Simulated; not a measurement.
**The 1T-VF2 bilayer (AA) between two gates**

Aim: charge, voltage and capacitance of the 1T-VF2 bilayer (AA) in a field-effect set-up.

Method: plane-wave DFT, LDA, built-in PAW.

## 1. Set-up

The cell holds 6 atoms: 4 F and 2 V. Its edges and angles: a = 2.840 Å, b = 2.840 Å, c = 46.179 Å, α = 90.0°, β = 90.0°, γ = 120.0°. Regions: layer 1: 1T-VF2, 3 atoms (2 F and 1 V); layer 2: 1T-VF2, 3 atoms (2 F and 1 V). Vacuum lies along c.

## 2. Relaxation

The starting cell is a guess, so the in-plane lattice and the atoms are relaxed first, with the slab cut off from its images along the normal.

input.yaml

```yaml
crystal:
  lattice:
    - [2.839631, 0.0, 0.0]
    - [-1.4198155, 2.4591925834, 0.0]
    - [0.0, 0.0, 46.1794385088]
  atoms:
    - { symbol: F, position: [0.6666666667, 0.3333333333, 0.4179349213] }
    - { symbol: V, position: [0.0, 0.0, 0.4443505657], spin: 1.0 }
    - { symbol: F, position: [0.3333333333, 0.6666666667, 0.4707662102] }
    - { symbol: F, position: [0.6666666667, 0.3333333333, 0.5292337898] }
    - { symbol: V, position: [0.0, 0.0, 0.5556494343], spin: 1.0 }
    - { symbol: F, position: [0.3333333333, 0.6666666667, 0.5820650787] }
  periodic: [true, true, false]
magnetization:
  spin_polarized: true
kpoints:
  mp_grid: { grid: [12, 12, 1] }
hamiltonian:
  xc: lda
scf:
  occupations: { method: fermi_dirac, width: 0.05 }
  convergence: { dr2_threshold: 1.0e-09 }
relax:
  f_tol: 0.004
  max_steps: 90
  cell: {}
output:
  write_potential: true
  write_density: true
  volumetric_format: npy
```

On the command line:

```console
$ dft run input.yaml --threads 4 --pin off --max-ram 12288MiB --backend cpu --events-out ev --progress --plain --runs-dir out
```

Numbers of over 12 decimals in the logs are rounded to 6 here.

Log:

```text
Warning: relax.cell: scf.convergence.dr2_threshold = 1e-9 eV is looser than the 1.94151723998e-10 eV advised for a relaxation that steers and ends on the stress (1e-10 eV for each atom of the cell: 6, times the square of relax.cell.stress_2d_tol = 0.05 N/m over 17.6 Å (the atoms' height at the walk's start and 5 Å past either face), 2.844e-2 GPa, over a crystal's default 0.05). What an SCF threshold leaves in a stress goes as its square root, and in the free energy as the threshold itself, and one threshold admits the most on a small cell: [figures from the program's tests cut] Set scf.convergence.dr2_threshold to 1.94151723998e-10 eV or tighter. [rest of the remark cut]
Engine: dft, aarch64-unknown-linux-gnu
Pseudopotentials: kind: paw
Pseudopotential: F, paw, valence charge 7, recommended cutoff 420 eV (normal), F.paw
Pseudopotential: V, paw, valence charge 13, recommended cutoff 420 eV (normal), V.paw
Functional definition: SPW92
  exchange = slater_x
  correlation = pw_c
Crystal: 6 atoms, lattice volume = 322.480 Å³
Basis set: ecut = 420 eV, 6359 PW (Γ)
Bands: 34, of which v1, the nominal top of the filled ones, is band 27 counted from 1 (26 counted from 0)
Symmetry: 12 space group operations
Space group: P-3m1 (ITA 164), of the structure as read, at distance tolerance 6.9e-5 Å
Magnetic group: BNS 164.85 (UNI 1315), of the structure as read, at distance tolerance 6.9e-5 Å
k-points: 19 of 144
Non-local potential: F, projectors of the file, l = 0: 2, l = 1: 2, l = 2: 1
Non-local potential: V, projectors of the file, l = 0: 3, l = 1: 2, l = 2: 3, l = 3: 1
PAW form: soft (Blöchl's): semilocal exchange-correlation on the pseudo side does not see the compensation charge
PAW frozen core: F, regenerated for the run's functional, and the local potential with it (the file was generated under x = pbe(κ = 0.804, μ = 0.219515), c = pbe(β = 0.066725))
PAW frozen core: V, regenerated for the run's functional, and the local potential with it (the file was generated under x = pbe(κ = 0.804, μ = 0.219515), c = pbe(β = 0.066725))
PAW one-centre angular grid: F, 110 points (default); XC on 64 Gauss nodes
PAW one-centre angular grid: V, 590 points (default); XC on 64 Gauss nodes
Initial density: superposition of atomic densities (neutral atoms: chi_scale 0, normalization atom)
Starting moments: Σ|m| = 2 μB on 2 of 6 sites
Initial wavefunctions: pseudopotential atomic-orbital guess
Functional: x = slater, c = lda
SCF iter   1: F=—  HF=-8897.951633 eV  |F-HF|=—  |Δ(HF+E_count)|=         —  Δρ=2.52e-2 (↑2.52e-2 ↓2.02e-2)  dr2=4.53e0  dr2_m=9.08e-2  M=1.535 μB ∫|m|=1.555 μB  β_m=0.30  ethr=3.10e-3  ⟨swp⟩=15.3  Hψ=8803  notcnv=0
Mixer restart at iter 1: flushing history
preconditioner: auto → LDOS  [metal: Δε(μ)=0.047 eV  Ē_g=9.331 eV  σ=0.050 eV  W_gap=0.23  n_scr=28 (ndim 8)  ℏωp=11.3 eV  f_vac=0.771  D(μ)=3.82/eV (n_scr^D=20)]
spin=Collinear: LDOS preconditioning applied to the charge; magnetization (m = ρ↑ − ρ↓) channel mixes plain (no charge-response kernel on spin).
SCF iter   2: F=—  HF=-8897.715409 eV  |F-HF|=—  |Δ(HF+E_count)|=   2.36e-1  Δρ=1.55e-2 (↑1.55e-2 ↓1.06e-2)  dr2=1.54e0  dr2_m=5.34e-2  M=1.485 μB ∫|m|=1.503 μB  β_m=0.47  ethr=3.10e-3  ⟨swp⟩=2.7  Hψ=2527  notcnv=0  defer=29
SCF iter   3: F=—  HF=-8897.705794 eV  |F-HF|=—  |Δ(HF+E_count)|=   9.61e-3  Δρ=4.70e-3 (↑4.70e-3 ↓2.26e-3)  dr2=1.06e-1  dr2_m=1.30e-2  M=1.370 μB ∫|m|=1.381 μB  β_m=0.59  ethr=2.85e-3  ⟨swp⟩=3.1  Hψ=2605  notcnv=0  defer=29
SCF iter   4: F=—  HF=-8897.791065 eV  |F-HF|=—  |Δ(HF+E_count)|=         —  Δρ=9.48e-3 (↑9.48e-3 ↓9.01e-3)  dr2=3.53e-3  dr2_m=2.51e-1  M=0.534 μB ∫|m|=0.552 μB  β_m=0.59  ethr=1.96e-4  ⟨swp⟩=3.4  Hψ=3151  notcnv=0  defer=16
SCF iter   5: F=—  HF=-8897.760845 eV  |F-HF|=—  |Δ(HF+E_count)|=   3.02e-2  Δρ=5.42e-3 (↑4.99e-3 ↓5.42e-3)  dr2=4.07e-3  dr2_m=7.88e-2  M=0.391 μB ∫|m|=0.400 μB  β_m=0.80  ethr=6.54e-6  ⟨swp⟩=3.9  Hψ=3212  notcnv=0  defer=16
SCF iter   6: F=—  HF=-8897.750254 eV  |F-HF|=—  |Δ(HF+E_count)|=   1.06e-2  Δρ=1.07e-3 (↑1.06e-3 ↓1.07e-3)  dr2=3.15e-4  dr2_m=3.17e-3  M=0.156 μB ∫|m|=0.157 μB  β_m=0.90  ethr=6.54e-6  ⟨swp⟩=3.4  Hψ=3307  notcnv=0  defer=4
SCF iter   7: F=—  HF=-8897.750161 eV  |F-HF|=—  |Δ(HF+E_count)|=   9.38e-5  Δρ=3.97e-4 (↑3.50e-4 ↓3.97e-4)  dr2=3.21e-5  dr2_m=4.06e-4  M=0.071 μB ∫|m|=0.072 μB  β_m=0.95  ethr=5.84e-7  ⟨swp⟩=3.4  Hψ=3144  notcnv=0
SCF iter   8: F=—  HF=-8897.750153 eV  |F-HF|=—  |Δ(HF+E_count)|=   7.68e-6  Δρ=1.37e-4 (↑1.37e-4 ↓1.30e-4)  dr2=2.95e-6  dr2_m=5.16e-5  M=0.027 μB ∫|m|=0.028 μB  β_m=0.97  ethr=5.94e-8  ⟨swp⟩=3.6  Hψ=2964  notcnv=0
SCF iter   9: F=—  HF=-8897.750149 eV  |F-HF|=—  |Δ(HF+E_count)|=   4.44e-6  Δρ=4.62e-5 (↑4.62e-5 ↓4.25e-5)  dr2=3.91e-7  dr2_m=5.65e-6  M=0.009 μB ∫|m|=0.009 μB  β_m=0.99  ethr=5.47e-9  ⟨swp⟩=4.0  Hψ=3111  notcnv=0
SCF iter  10: F=—  HF=-8897.750148 eV  |F-HF|=—  |Δ(HF+E_count)|=   4.34e-7  Δρ=1.16e-5 (↑7.61e-6 ↓1.16e-5)  dr2=2.60e-7  dr2_m=1.88e-7  M=0.002 μB ∫|m|=0.002 μB  β_m=0.83  ethr=7.23e-10  ⟨swp⟩=4.1  Hψ=3127  notcnv=0
SCF iter  11: F=—  HF=-8897.750148 eV  |F-HF|=—  |Δ(HF+E_count)|=   1.08e-7  Δρ=1.14e-6 (↑1.14e-6 ↓8.86e-7)  dr2=5.13e-9  dr2_m=7.38e-10  M=-0.000 μB ∫|m|=0.000 μB  β_m=0.80  ethr=4.82e-10  ⟨swp⟩=3.3  Hψ=2922  notcnv=0
SCF iter  12: F=—  HF=-8897.750148 eV  |F-HF|=—  |Δ(HF+E_count)|=  5.57e-10  Δρ=3.84e-7 (↑3.76e-7 ↓3.84e-7)  dr2=6.27e-10  dr2_m=1.55e-10  M=-0.000 μB ∫|m|=0.000 μB  β_m=0.76  ethr=9.50e-12  ⟨swp⟩=3.6  Hψ=3053  notcnv=0
SCF iter  13: F=-8897.750148 eV  HF=-8897.750148 eV  |F-HF|=0.00e0  |Δ(HF+E_count)|=  1.80e-10  Δρ=1.03e-7 (↑1.03e-7 ↓5.41e-8)  dr2=2.79e-11  dr2_m=1.13e-11  M=-0.000 μB ∫|m|=0.000 μB  ethr=1.16e-12  ⟨swp⟩=8.3  Hψ=9595  notcnv=0
WARN: the starting moments were not kept: the SCF closed with an absolute magnetisation of 9.1e-6 μB, where they sum to 2 μB in size (2 sites). That is at most 0.1 of that sum. Measured as dr2_m measures the in/out step, that magnetisation stands 3.6e-11 eV from none, at or under the dr2_threshold of 1.0e-9 eV: it is no larger than a step whose dr2_m would equal this threshold. The system may hold no moment; this SCF [...]
SCF 1 converged in 13 iterations: F = -8897.750148 eV  dr2 = 2.79e-11
  greatest PAW one-centre occupation: 1.000 electrons in one spin orbital (limit 2), on the V atom at site 4 (counted from 0), in its partial waves of l = 0
[...]
relax step   9: F+E_penalty+E_count = -8898.62044048 eV  Δ(F+E_penalty+E_count) = +2.229e-4 eV  max|allowed force component| = 7.365e-5 eV/Å  Δτ_max = 0.0002 Å  P = -0.001 N/m  Ω = 268.681 Å³  energy of the carried Pulay correction = +2.550e-3 eV  fix = [c, alpha, beta]  reactions: c -0.000 N/m  (7 SCF iters, accepted)
relax step  10: F+E_penalty+E_count = -8898.61792939 eV  Δ(F+E_penalty+E_count) = +2.511e-3 eV  max|allowed force component| = 1.873e-4 eV/Å  Δτ_max = 0.0000 Å  P = -0.073 N/m  Ω = 268.681 Å³  fix = [c, alpha, beta]  reactions: c -0.000 N/m  stress off target by 7.29e-2 N/m on what of the cell is left free  SCF on the basis re-selected at this cell (its energy is not comparable with the rows above)  (5 SCF iters)
relax step  11: F+E_penalty+E_count = -8898.61810593 eV  Δ(F+E_penalty+E_count) = -1.765e-4 eV  max|allowed force component| = 6.912e-5 eV/Å  Δτ_max = 0.0005 Å  P = -0.002 N/m  Ω = 268.580 Å³  energy of the carried Pulay correction = +1.714e-4 eV  fix = [c, alpha, beta]  reactions: c -0.000 N/m  (6 SCF iters, accepted)
iter 1 solved again at ethr=2.01e-7 eV; its pass at ethr=3.10e-3 eV (dr2=1.09e-4 eV) is discarded
SCF iter   1: F=—  HF=-8898.617848 eV  |F-HF|=—  |Δ(HF+E_count)|=         —  Δρ=1.73e-6 (↑1.70e-6 ↓1.73e-6)  dr2=6.22e-9  dr2_m=2.18e-11  M=0.000 μB ∫|m|=0.000 μB  β_m=0.65  ethr=2.01e-7  ⟨swp⟩=6.4  Hψ=15100  notcnv=0
eigensolver tolerance schedule: the retry pair's looser diagonalisation over-reported the residual by 17476.05 of it (diagonalisation noise at an unbounded share of the residual, at the tolerance the schedule requests for it); recorded, not acted on — ethr = c·dr2/N_el stays at c = 1.0e-1
preconditioner: auto → LDOS  [metal: Δε(μ)=0.035 eV  Ē_g=11.946 eV  σ=0.050 eV  W_gap=0.17  n_scr=26 (ndim 8)  ℏωp=14.0 eV  f_vac=0.774  D(μ)=3.31/eV (n_scr^D=20)]
spin=Collinear: LDOS preconditioning applied to the charge; magnetization (m = ρ↑ − ρ↓) channel mixes plain (no charge-response kernel on spin).
SCF iter   2: F=—  HF=-8898.617926 eV  |F-HF|=—  |Δ(HF+E_count)|=   7.87e-5  Δρ=7.22e-7 (↑7.22e-7 ↓6.70e-7)  dr2=2.87e-9  dr2_m=4.58e-12  M=0.000 μB ∫|m|=0.000 μB  β_m=0.42  ethr=1.15e-11  ⟨swp⟩=6.7  Hψ=5638  notcnv=0
SCF iter   3: F=—  HF=-8898.617926 eV  |F-HF|=—  |Δ(HF+E_count)|=  3.78e-10  Δρ=4.16e-7 (↑4.16e-7 ↓3.92e-7)  dr2=5.14e-10  dr2_m=3.72e-12  M=0.000 μB ∫|m|=0.000 μB  β_m=0.69  ethr=5.32e-12  ⟨swp⟩=3.7  Hψ=2572  notcnv=0
SCF iter   4: F=-8898.617926 eV  HF=-8898.617926 eV  |F-HF|=3.53e-10  |Δ(HF+E_count)|=  1.53e-10  Δρ=1.20e-7 (↑1.09e-7 ↓1.20e-7)  dr2=6.99e-11  dr2_m=2.06e-13  M=0.000 μB ∫|m|=0.000 μB  ethr=1.00e-12  ⟨swp⟩=11.3  Hψ=11020  notcnv=0
the starting moments were not kept: the SCF closed with an absolute magnetisation of 1.3e-6 μB, where they sum to 2 μB in size (2 sites). That is at most 0.1 of that sum. Measured as dr2_m measures the in/out step, that magnetisation stands 7.1e-13 eV from none, at or under the dr2_threshold of 1.0e-9 eV: it is no larger than a step whose dr2_m would equal this threshold.
SCF 12 converged in 4 iterations: F = -8898.617926 eV  dr2 = 6.99e-11
relax step  12: F+E_penalty+E_count = -8898.61792650 eV  Δ(F+E_penalty+E_count) = +1.794e-4 eV  max|allowed force component| = 5.995e-5 eV/Å  Δτ_max = 0.0000 Å  P = -0.005 N/m  Ω = 268.580 Å³  fix = [c, alpha, beta]  reactions: c -0.000 N/m  stress off target by 4.69e-3 N/m on what of the cell is left free  SCF on the basis re-selected at this cell (its energy is not comparable with the rows above)  (4 SCF iters)
basis re-selected at this cell: Δ(F+E_penalty+E_count) = +1.794e-4 eV, ΔP = -0.003 N/m vs the last step (what re-selecting the basis moved, of the pressure what is left beyond the Pulay correction that the steps carried, after the strain that the cell walked since its last selection, with what the two solves' SCF thresholds leave and, on support functions, any second-order correction that the steps lacked; it is no m [...]
WARN: The output density's exchange-correlation potential varies sharply where the density is thin. Do not read a vacuum level from v_tot or v_xc, or from such a field of the output density. On a cell that repeats whose density bears no net charge and no dipole along the vacuum's axis use v_es (v_loc + v_h of the components); under efield.dipole_correction with no amplitude use v_es + v_field, which holds any externa [...]
SCF converged after 4 iterations
Magnetization: 0.0000 μB (27.0000 up, 27.0000 down)
Absolute magnetization: 0.0000 μB (∫|ρ↑−ρ↓|, with the PAW one-centre terms)
Spin contamination: 0.0000 ħ² per cell (⟨S²⟩ above its minimum at these occupations)
Per-site moments (μB) at R_I (Å): [(6.8118473928687976e-9, 0.827691), (5.004589042598145e-7, 0.827691), (8.340847023692753e-9, 0.827738), (8.340847078345418e-9, 0.827738), (5.004589041870118e-7, 0.827691), (6.811847411998536e-9, 0.827691)]
Free energy (F): -8898.617926 eV
Harris-Foulkes:  -8898.617926 eV  (|F-HF|=3.53e-10)
Internal energy: -8898.592423 eV  (E = F + TS)
E sigma→0 (E₀):  -8898.605175 eV
Entropy (-TS):   -0.025503 eV (-4.251 meV/atom)
Fermi energy:    -5.521525 eV
--- Per-component energies (eV) ---
  E_band       = -1409.610779
  E_kinetic    = 1500.577242
  E_local      = -383213.080275  (includes V_loc(G=0)·N_el)
  E_nonlocal   = 224.719962
  E_hartree    = 190740.493808
  E_xc         = -570.926144
  E_vxc        = -734.032585  (∫ρ·V_xc dr)
  E_paw        = -2875.593495  (= ΣΔE_a)
  E_vpaw       = -668.790695  (= ΣTr[D̂ρ^β])
  E_aug_tail   = 0.008616  (compensation charges beyond the density's cutoff)
  E_ewald      = 185294.062556
  E_core_change = 1.145306  (= ΣΔE_core)
  E_smearing   = -0.025503  (= −TS)
  E_closure    = 0.000000  (closes the sum)
  Σ components = -8898.617926   (vs F -8898.617926, Δ=0.00e0)
--- Forces (eV/Å), atoms counted from 1 ---
  atom   1  F      0.00000000     0.00000000    -0.00003463
  atom   2  V      0.00000000     0.00000000    -0.00003972
  atom   3  F      0.00000000    -0.00000000     0.00005995
  atom   4  F      0.00000000     0.00000000    -0.00005995
  atom   5  V     -0.00000000    -0.00000000     0.00003972
  atom   6  F      0.00000000    -0.00000000     0.00003463
  max |Σ_I F_I| component: 3.70e-17 eV/Å
--- 2D stress c σ (N/m, compression-positive) ---
       -0.004690      -0.000000      -0.000000
       -0.000000      -0.004690      -0.000000
       -0.000000      -0.000000      -0.000000
  P = ½ c Tr σ = -0.0047 N/m
--- Band table (eV; the first three rows and the last of 38) ---
  k-point 0 ↑: bands = [... 23 lower, -11.1305, -7.3154, -7.1544, -5.7286, -5.7286, -5.7284, -5.7284, -3.8433, ... 3 higher]
  k-point 1 ↑: bands = [... 23 lower, -11.2008, -7.2056, -7.0573, -5.8590, -5.8526, -5.5949, -5.5933, -3.9192, ... 3 higher]
  k-point 2 ↑: bands = [... 23 lower, -11.3684, -7.0335, -6.9390, -6.0125, -5.9716, -5.2108, -5.2083, -4.0214, ... 3 higher]
  k-point 18 ↓: bands = [... 23 lower, -12.8532, -5.6203, -5.6203, -5.5836, -5.5836, -4.2063, -4.2043, -3.3377, ... 3 higher]
  the weakly bound empty levels are not read free of the cell's end (no_gap_told)
--- Relaxed structure (9 steps of the walk, 9 accepted, 3 SCFs on fresh bases) ---
  F+E_penalty+E_count = -8898.61792650 eV   max|allowed force component| = 5.995e-5 eV/Å   (the final SCF, on the basis selected at the relaxed cell)
  cell:  # Å, volume = 268.5798 Å³
    - [2.591475, 0, 0]
    - [-1.295737, 2.244283, 0]
    - [0, 0, 46.1794385088]
  atoms:
    - { symbol: F, position: [0.666667, 0.333333, 0.415175] }
    - { symbol: V, position: [0, -1.5552372503406333e-19, 0.444127] }
    - { symbol: F, position: [0.333333, 0.666667, 0.473083] }
    - { symbol: F, position: [0.666667, 0.333333, 0.526917] }
    - { symbol: V, position: [0, 1.555237250339904e-19, 0.555873] }
    - { symbol: F, position: [0.333333, 0.666667, 0.584825] }
```

Elapsed: 85 s, on 4 threads of Arm Neoverse V1, shared host; peak memory 0.81 GiB; 5.5 min of CPU time.

Relaxation path:

| step | energy less that of the first step (eV) | largest force component (eV/Å) | volume (Å³) |
| --- | --- | --- | --- |
| 1 | 0.0000 | 0.2843 | 322.48 |
| 2 | -0.6877 | 0.1564 | 291.80 |
| 3 | -0.8676 | 0.3394 | 262.67 |
| 4 | -0.8905 | 0.0760 | 271.78 |
| 5 | -0.8945 | 0.0045 | 270.35 |
| 6 | -0.8947 | 0.0012 | 270.20 |
| 7* | -0.8666 | 0.0019 | 270.20 |
| 8 | -0.8705 | 0.0061 | 268.54 |
| 9 | -0.8703 | 0.0001 | 268.68 |
| 10* | -0.8678 | 0.0002 | 268.68 |
| 11 | -0.8680 | 0.0001 | 268.58 |
| 12* | -0.8678 | 0.0001 | 268.58 |

Relaxation steps marked * repeat the geometry before them on a plane-wave basis chosen anew for their cell, so energy and pressure can jump there.

Forces are held to the 12 operations that the run works with; a distortion that breaks them can't arise in this run.

| cell as run | before | after | change |
| --- | --- | --- | --- |
| a (Å) | 2.840 | 2.591 | -8.7 % |
| b (Å) | 2.840 | 2.591 | -8.7 % |

The atoms that moved most (Å, along periodic axes as changes of fractional coordinates times the final cell, across vacuum about the mean position):

| atom | dx | dy | dz | length |
| --- | --- | --- | --- | --- |
| F6 | 0.000 | 0.000 | 0.127 | 0.127 |
| F1 | 0.000 | 0.000 | -0.127 | 0.127 |
| F4 | 0.000 | 0.000 | -0.107 | 0.107 |
| F3 | 0.000 | 0.000 | 0.107 | 0.107 |
| V2 | 0.000 | 0.000 | -0.010 | 0.010 |
| V5 | 0.000 | 0.000 | 0.010 | 0.010 |

Final coordinates:

```xyz
6
Lattice="2.5915 0.0000 0.0000 -1.2957 2.2443 0.0000 0.0000 0.0000 46.1794" Properties=species:S:1:pos:R:3
F     1.2957    0.7481   19.1725
V     0.0000    0.0000   20.5095
F     0.0000    1.4962   21.8467
F     1.2957    0.7481   24.3327
V     0.0000    0.0000   25.6699
F     0.0000    1.4962   27.0069
```

This step gave:

- energy at zero smearing: -8898.6052 eV

The lattice constant a goes from 2.840 to 2.591 Å.

[end of part 1 of 4]

[Logs are printed without paths, hosts, clocks, repeated set-up lines and the standing remarks that a program may print on its own settings, such as how far it seeks lower states.]

[Hosts, paths, dates, database ids (printed as entryN), source tags and the programs' standing remarks are cut or masked in the printed files.]

[Maps of the electrostatic potential energy from the program leave out the sawtooth potential of an applied field or a dipole correction, so their vacuum need not be flat; planar profiles and work functions include it.]
